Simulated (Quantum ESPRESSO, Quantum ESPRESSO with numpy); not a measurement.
# LaScSe3 (invented, perovskite type): deformation potentials from strained cells, part 2 of 2

Aim: how do the band edges of LaScSe3 (invented, perovskite type) move and split under small strains? The cell was relaxed beforehand at this level; its volume lies 17.2 % under that of the starting entry.

Quantum ESPRESSO 7.5; DFT PBE, scalar-relativistic, plane waves, GBRV ultrasoft pseudopotentials.

So far. Step 6 (Ground state of the strained cell: uniform, -1 %): The run ends at a pressure of 2.04 GPa. Step 8 (Ground state of the strained cell: along z, +1 %): The run ends at a pressure of -0.58 GPa.

**10. Ground state of the strained cell: along z, -1 %**

The same strain reversed: the difference of the two runs gives the linear term.

The cell differs from the one that the last finished run ended in (c 5.168 → 5.065 Å).

File scf.in:

```
 &control
    calculation='scf',
    prefix='x',
    outdir='./tmp',
    pseudo_dir='./pseudo',
    tprnfor=.true.,
    tstress=.true.,
 /
 &system
    ibrav=0,
    nat=5,
    ntyp=3,
    ecutwfc=40.0,
    ecutrho=240.0,
    occupations='fixed',
    nbnd=22,
 /
 &electrons
    conv_thr=1.0d-10,
    mixing_beta=0.7,
    electron_maxstep=100,
 /
ATOMIC_SPECIES
 La    138.9055  La.upf
 Sc     44.9559  Sc.upf
 Se     78.9710  Se.upf
CELL_PARAMETERS angstrom
     5.116655053    0.000000000    0.000000000
     0.000000000    5.116655053    0.000000000
     0.000000000    0.000000000    5.065488502
ATOMIC_POSITIONS crystal
 La     0.000000000   0.000000000   0.000000000
 Sc     0.500000000   0.500000000   0.500000000
 Se     0.500000000   0.500000000   0.000000000
 Se     0.500000000   0.000000000   0.500000000
 Se     0.000000000   0.500000000   0.500000000
K_POINTS automatic
 4 4 4 0 0 0
```

Launch:

```sh
> OMP_NUM_THREADS=1 mpirun -n 4 pw.x -nk 4 -in scf.in > scf.out
```

Log:

```text
[banner, memory and clock lines left out]
Program PWSCF v.7.5

     Message from routine setup:
     using ibrav=0 with symmetry is DISCOURAGED, use correct ibrav instead

     G-vector sticks info

     bravais-lattice index     =            0
     lattice parameter (alat)  =       9.6691  a.u.
     unit-cell volume          =     894.9324 (a.u.)^3
     number of atoms/cell      =            5
     number of atomic types    =            3
     number of electrons       =        40.00
[...]
atom    5 type  3   force =     0.00000000    0.00000000    0.00000000

     Total force =     0.000000     Total SCF correction =     0.000000

     Computing stress (Cartesian axis) and pressure

     negative rho (up, down):  4.503E-02 0.000E+00
          total   stress  (Ry/bohr**3)                   (kbar)     P=        6.78
[...]
0.00000000   0.00002279   0.00000000            0.00        3.35        0.00
   0.00000000   0.00000000   0.00009260            0.00        0.00       13.62

     XML data file, charge density, pseudopotentials, collected wavefunctions
[key lines of the parts left out:]
!    total energy              =    -328.25682094 Ry
convergence has been achieved in  30 iterations
```

Wall time 41 s (4 MPI ranks of Intel Xeon Platinum 8488C (Sapphire Rapids), shared host); peak memory 0.22 GiB.

The run ends at a pressure of 0.68 GPa.

**11. Strained cell: along z, -1 %**

File bands.in:

```
 &control
  verbosity = 'high'
    calculation='bands',
    prefix='x',
    outdir='./tmp',
    pseudo_dir='./pseudo',
 /
 &system
  nbnd = 29
    ibrav=0,
    nat=5,
    ntyp=3,
    ecutwfc=40.0,
    ecutrho=240.0,
    occupations='fixed',
 /
 &electrons
  diago_full_acc = .true.
  diago_thr_init = 1.0d-9
    conv_thr=1.0d-10,
    mixing_beta=0.7,
    electron_maxstep=100,
 /
ATOMIC_SPECIES
 La    138.9055  La.upf
 Sc     44.9559  Sc.upf
 Se     78.9710  Se.upf
CELL_PARAMETERS angstrom
     5.116655053    0.000000000    0.000000000
     0.000000000    5.116655053    0.000000000
     0.000000000    0.000000000    5.065488502
ATOMIC_POSITIONS crystal
 La     0.000000000   0.000000000   0.000000000
 Sc     0.500000000   0.500000000   0.500000000
 Se     0.500000000   0.500000000   0.000000000
 Se     0.500000000   0.000000000   0.500000000
 Se     0.000000000   0.500000000   0.500000000
K_POINTS crystal
 2
   0.000000000  0.000000000  0.000000000 1
   0.500000000  0.500000000  0.500000000 1
```

Launch:

```sh
> OMP_NUM_THREADS=1 mpirun -n 4 pw.x -nk 4 -in bands.in > bands.out
```

Log:

```text
[banner, memory and clock lines left out]
Program PWSCF v.7.5

     Atomic positions and unit cell read from directory:
     ./tmp/x.save/

     Message from routine setup:
     using ibrav=0 with symmetry is DISCOURAGED, use correct ibrav instead

     Message from routine divide_et_impera:
     suboptimal parallelization: some nodes have no k-points

     G-vector sticks info

     bravais-lattice index     =            0
     lattice parameter (alat)  =       9.6691  a.u.
     unit-cell volume          =     894.9324 (a.u.)^3
     number of atoms/cell      =            5
[...]
-40.9866 -25.9017 -19.6832 -19.6810 -19.6810  -9.3904  -9.3897  -9.3897
    -4.9938  -3.7125  -3.7011   4.6177   4.6177   4.6681   6.8001   6.8001
     6.8018   8.0269   8.0269   8.0405   8.8420   8.8616   8.8616   8.9302
     8.9926   9.2481   9.3192   9.3192   9.3243

          k = 0.5000 0.5000 0.5051 (  3840 PWs)   bands (ev):

   -40.9868 -25.8988 -19.6912 -19.6878 -19.6878  -9.4215  -9.4165  -9.4165
    -3.8661  -3.8661  -3.8494   3.1011   4.2856   4.2856   4.3149   5.4892
     5.5172   8.1066   8.1740   8.1740   9.2165   9.2216   9.2216   9.2956
     9.5263   9.5263   9.5285   9.9362   9.9565

     XML data file, pseudopotentials, collected wavefunctions
```

Run time: 4.2 s. Hardware: 4 MPI ranks; peak memory 0.19 GiB; 16 s of CPU time.

From the highest filled level of the list; bands 1 to 20 are filled. Levels at the listed points:

```csv
k1,k2,k3,band 18 (eV),band 19 (eV),band 20 (eV),band 21 (eV),band 22 (eV),band 23 (eV)
0,0,0,-0.1471,-0.1471,-0.1336,0.6679,0.6876,0.6876
0.5,0.5,0.5,-0.0674,0,0,1.042,1.048,1.048
```

**12. Ground state of the strained cell: shear along [111], +1 %**

A shear along [111] gives the trigonal potential and C44.

The cell differs from the one that the last finished run ended in (c 5.065 → 5.117 Å, α 90.0 → 88.8°, β 90.0 → 88.8°, γ 90.0 → 88.8°).

scf.in: that of step 10 with these lines changed.

```diff
@@ -27,5 +27,5 @@
 CELL_PARAMETERS angstrom
-     5.116655053    0.000000000    0.000000000
-     0.000000000    5.116655053    0.000000000
-     0.000000000    0.000000000    5.065488502
+     5.116655053    0.051166551    0.051166551
+     0.051166551    5.116655053    0.051166551
+     0.051166551    0.051166551    5.116655053
 ATOMIC_POSITIONS crystal
```

Launch:

```sh
> OMP_NUM_THREADS=1 mpirun -n 4 pw.x -nk 4 -in scf.in > scf.out
```

Log:

```text
[banner, memory and clock lines left out]
Program PWSCF v.7.5

     Message from routine setup:
     using ibrav=0 with symmetry is DISCOURAGED, use correct ibrav instead

     G-vector sticks info

     bravais-lattice index     =            0
     lattice parameter (alat)  =       9.6700  a.u.
     unit-cell volume          =     903.7027 (a.u.)^3
     number of atoms/cell      =            5
     number of atomic types    =            3
     number of electrons       =        40.00
[...]
atom    5 type  3   force =    -0.00000000    0.00000000   -0.00000000

     Total force =     0.000000     Total SCF correction =     0.000000

     Computing stress (Cartesian axis) and pressure

     negative rho (up, down):  4.498E-02 0.000E+00
          total   stress  (Ry/bohr**3)                   (kbar)     P=        0.51
[...]
-0.00002398   0.00000349  -0.00002398           -3.53        0.51       -3.53
  -0.00002398  -0.00002398   0.00000349           -3.53       -3.53        0.51

     XML data file, charge density, pseudopotentials, collected wavefunctions
[key lines of the parts left out:]
!    total energy              =    -328.25662678 Ry
convergence has been achieved in  37 iterations
```

Elapsed: 44 s, on 4 MPI ranks; peak memory 0.23 GiB.

The run ends at a pressure of 0.05 GPa.

**13. Strained cell: shear along [111], +1 %**

bands.in: that of step 11 with these lines changed.

```diff
@@ -28,5 +28,5 @@
 CELL_PARAMETERS angstrom
-     5.116655053    0.000000000    0.000000000
-     0.000000000    5.116655053    0.000000000
-     0.000000000    0.000000000    5.065488502
+     5.116655053    0.051166551    0.051166551
+     0.051166551    5.116655053    0.051166551
+     0.051166551    0.051166551    5.116655053
 ATOMIC_POSITIONS crystal
```

Launch:

```sh
> OMP_NUM_THREADS=1 mpirun -n 4 pw.x -nk 4 -in bands.in > bands.out
```

Log:

```text
[banner, memory and clock lines left out]
Program PWSCF v.7.5

     Atomic positions and unit cell read from directory:
     ./tmp/x.save/

     Message from routine setup:
     using ibrav=0 with symmetry is DISCOURAGED, use correct ibrav instead

     Message from routine divide_et_impera:
     suboptimal parallelization: some nodes have no k-points

     G-vector sticks info

     bravais-lattice index     =            0
     lattice parameter (alat)  =       9.6700  a.u.
     unit-cell volume          =     903.7027 (a.u.)^3
     number of atoms/cell      =            5
[...]
-41.1443 -26.0423 -19.8354 -19.8354 -19.8275  -9.5353  -9.5246  -9.5246
    -5.0714  -3.8049  -3.8049   4.4892   4.5696   4.5696   6.6529   6.6529
     6.7814   7.7667   7.9757   7.9757   8.6824   8.6824   8.8269   8.8810
     8.8810   9.1117   9.1791   9.1791   9.1848

          k = 0.4902 0.4902 0.4902 (  3888 PWs)   bands (ev):

   -41.1445 -26.0396 -19.8420 -19.8420 -19.8346  -9.5633  -9.5509  -9.5509
    -4.0228  -3.9294  -3.9294   3.0147   4.1704   4.2419   4.2419   5.4044
     5.4044   7.9824   8.0617   8.0617   9.0802   9.0802   9.0884   9.1560
     9.3676   9.3676   9.4170   9.7903   9.7903

     XML data file, pseudopotentials, collected wavefunctions
```

Wall time 4.2 s (4 MPI ranks); peak memory 0.19 GiB.

From the highest filled level of the list; bands 1 to 20 are filled. Levels at the listed points:

```csv
k1,k2,k3,band 18 (eV),band 19 (eV),band 20 (eV),band 21 (eV),band 22 (eV),band 23 (eV)
0,0,0,-0.2951,-0.086,-0.086,0.6207,0.6207,0.7651
0.5,0.5,0.5,-0.0793,0,0,1.018,1.018,1.027
```

**14. Ground state of the strained cell: shear along [111], -1 %**

The same strain reversed: the difference of the two runs gives the linear term.

The cell differs from the one that the last finished run ended in (α 88.8 → 91.1°, β 88.8 → 91.1°, γ 88.8 → 91.1°).

scf.in: that of step 12 with these lines changed.

```diff
@@ -27,5 +27,5 @@
 CELL_PARAMETERS angstrom
-     5.116655053    0.051166551    0.051166551
-     0.051166551    5.116655053    0.051166551
-     0.051166551    0.051166551    5.116655053
+     5.116655053   -0.051166551   -0.051166551
+    -0.051166551    5.116655053   -0.051166551
+    -0.051166551   -0.051166551    5.116655053
 ATOMIC_POSITIONS crystal
```

Launch:

```sh
> OMP_NUM_THREADS=1 mpirun -n 4 pw.x -nk 4 -in scf.in > scf.out
```

Log:

```text
[banner, memory and clock lines left out]
Program PWSCF v.7.5

     Message from routine setup:
     using ibrav=0 with symmetry is DISCOURAGED, use correct ibrav instead

     G-vector sticks info

     bravais-lattice index     =            0
     lattice parameter (alat)  =       9.6700  a.u.
     unit-cell volume          =     903.6991 (a.u.)^3
     number of atoms/cell      =            5
     number of atomic types    =            3
     number of electrons       =        40.00
[...]
atom    5 type  3   force =    -0.00000000   -0.00000000   -0.00000000

     Total force =     0.000000     Total SCF correction =     0.000000

     Computing stress (Cartesian axis) and pressure

     negative rho (up, down):  4.498E-02 0.000E+00
          total   stress  (Ry/bohr**3)                   (kbar)     P=        0.52
[...]
0.00002430   0.00000353   0.00002430            3.57        0.52        3.57
   0.00002430   0.00002430   0.00000353            3.57        3.57        0.52

     XML data file, charge density, pseudopotentials, collected wavefunctions
[key lines of the parts left out:]
!    total energy              =    -328.25661405 Ry
convergence has been achieved in  32 iterations
```

It took 39 s on 4 MPI ranks; peak memory 0.22 GiB.

The run ends at a pressure of 0.05 GPa.

**15. Strained cell: shear along [111], -1 %**

bands.in: that of step 13 with these lines changed.

```diff
@@ -28,5 +28,5 @@
 CELL_PARAMETERS angstrom
-     5.116655053    0.051166551    0.051166551
-     0.051166551    5.116655053    0.051166551
-     0.051166551    0.051166551    5.116655053
+     5.116655053   -0.051166551   -0.051166551
+    -0.051166551    5.116655053   -0.051166551
+    -0.051166551   -0.051166551    5.116655053
 ATOMIC_POSITIONS crystal
```

Launch:

```sh
> OMP_NUM_THREADS=1 mpirun -n 4 pw.x -nk 4 -in bands.in > bands.out
```

Log:

```text
[banner, memory and clock lines left out]
Program PWSCF v.7.5

     Atomic positions and unit cell read from directory:
     ./tmp/x.save/

     Message from routine setup:
     using ibrav=0 with symmetry is DISCOURAGED, use correct ibrav instead

     Message from routine divide_et_impera:
     suboptimal parallelization: some nodes have no k-points

     G-vector sticks info

     bravais-lattice index     =            0
     lattice parameter (alat)  =       9.6700  a.u.
     unit-cell volume          =     903.6991 (a.u.)^3
     number of atoms/cell      =            5
[...]
-41.1443 -26.0423 -19.8381 -19.8301 -19.8301  -9.5312  -9.5312  -9.5221
    -5.0714  -3.8050  -3.8050   4.5162   4.5162   4.5964   6.6154   6.7338
     6.7338   7.8474   7.8474   8.0266   8.6664   8.7433   8.7433   8.9006
     8.9006   9.1122   9.1769   9.1830   9.1830

          k = 0.5103 0.5103 0.5103 (  3858 PWs)   bands (ev):

   -41.1445 -26.0396 -19.8444 -19.8370 -19.8370  -9.5586  -9.5586  -9.5477
    -3.9916  -3.9916  -3.8985   3.0148   4.1926   4.1926   4.2695   5.4042
     5.4042   8.0102   8.0102   8.0856   9.0764   9.0863   9.0863   9.1558
     9.3516   9.4003   9.4003   9.7587   9.8424

     XML data file, pseudopotentials, collected wavefunctions
```

Elapsed: 4.2 s, on 4 MPI ranks; peak memory 0.19 GiB.

From the highest filled level of the list; bands 1 to 20 are filled. Levels at the listed points:

```csv
k1,k2,k3,band 18 (eV),band 19 (eV),band 20 (eV),band 21 (eV),band 22 (eV),band 23 (eV)
0,0,0,-0.2383,-0.2383,-0.059,0.5808,0.6576,0.6576
0.5,0.5,0.5,-0.0754,-0.0754,0,0.9908,1.001,1.001
```

**16. Deformation potentials**

Levels of different cells share no zero. Differences between bands need none; single edges are taken against the potential at the nuclei and a deep semicore band.

This step: DFT PBE, scalar-relativistic, plane waves, GBRV ultrasoft pseudopotentials (Quantum ESPRESSO with numpy post-processing).

Numbers from this step:

| Item | Value |
| --- | --- |
| bulk modulus | 62.8 GPa |
| conduction volume potential | 4.951 eV, from the deepest semicore band |
| valence volume potential | 3.315 eV, from the deepest semicore band |
| C11 | 127.6 GPa |
| C12 | 30.2 GPa |
| C44 | 17.8 GPa |
| effective acoustic potentials | 4.95 eV, electrons, as the scattering model takes them: the volume part, with a shear part where a uniaxial potential or b and d were obtained; below cubic symmetry the r.m.s. over the strain directions that were run, each counted once |
| volume deformation potential of the gap | 1.636 eV, dE_gap/dlnV |
| pressure coefficient of the gap | -26 meV/GPa |

Central differences at +-0.01; hydro per unit volume strain; trig: xy = yz = xz; mean over a degenerate set; potential at the nuclei: smooth potential under a Gaussian of 0.2 Å, mean over atoms; neither reference gives absolute potentials. Deformation, by row:

```csv
strain,band,point,kx (Å⁻¹),ky (Å⁻¹),kz (Å⁻¹),"dE/d(strain), from the electrostatic potential at the nuclei (eV)",the same from the deepest semicore band (eV),lowest branch less the mean (eV),highest branch less the mean (eV)
hydro,conduction,Γ,0,0,0,2.589,4.951,0,0
hydro,valence,R,-0.614,-0.614,-0.614,0.953,3.315,0,0
zz,conduction,Γ,0,0,0,2.587,4.952,-0.631,1.262
zz,valence,R,-0.614,-0.614,-0.614,0.955,3.32,-2.256,4.511
trig,conduction,Γ,0,0,0,0.645,0.642,-3.689,7.378
trig,valence,R,-0.614,-0.614,-0.614,-0.004,-0.007,-5.159,2.579
```

One per cent more volume, by uniform scaling, moves the gap of 0.73 eV by +16 meV.

**17. What came out**

| Property | Result |
| --- | --- |
| bulk modulus | 62.8 GPa |
| conduction volume potential | 4.951 eV, from the deepest semicore band |
| valence volume potential | 3.315 eV, from the deepest semicore band |
| C11 | 127.6 GPa |
| C12 | 30.2 GPa |
| C44 | 17.8 GPa |
| effective acoustic potentials | 4.95 eV, electrons, as the scattering model takes them: the volume part, with a shear part where a uniaxial potential or b and d were obtained; below cubic symmetry the r.m.s. over the strain directions that were run, each counted once |
| volume deformation potential of the gap | 1.636 eV, dE_gap/dlnV |
| pressure coefficient of the gap | -26 meV/GPa |

The gap changes by 1.64 eV per unit of uniform volume strain, and by -26 meV per GPa of hydrostatic pressure. Uniform shrinking of the cell narrows the gap. Differences between bands need no reference. Shifts of a single edge depend on the reference, and neither one used here is absolute. Spin–orbit coupling is left out, which can shift and split bands of the heavier elements. The structure was built on a prototype and is not known to exist; its stability against other structures was not tested. A zone-centre mode is imaginary: this structure is unstable and would distort.

[Launcher and loader lines and one remark on files are left out of these logs.]

[Logs are printed without paths, hosts, clocks, repeated set-up lines and the standing remarks that a program may print on its own settings, such as how far it seeks lower states.]

[Hosts, paths, dates, database ids (printed as entryN), source tags and the programs' standing remarks are cut or masked in the printed files.]
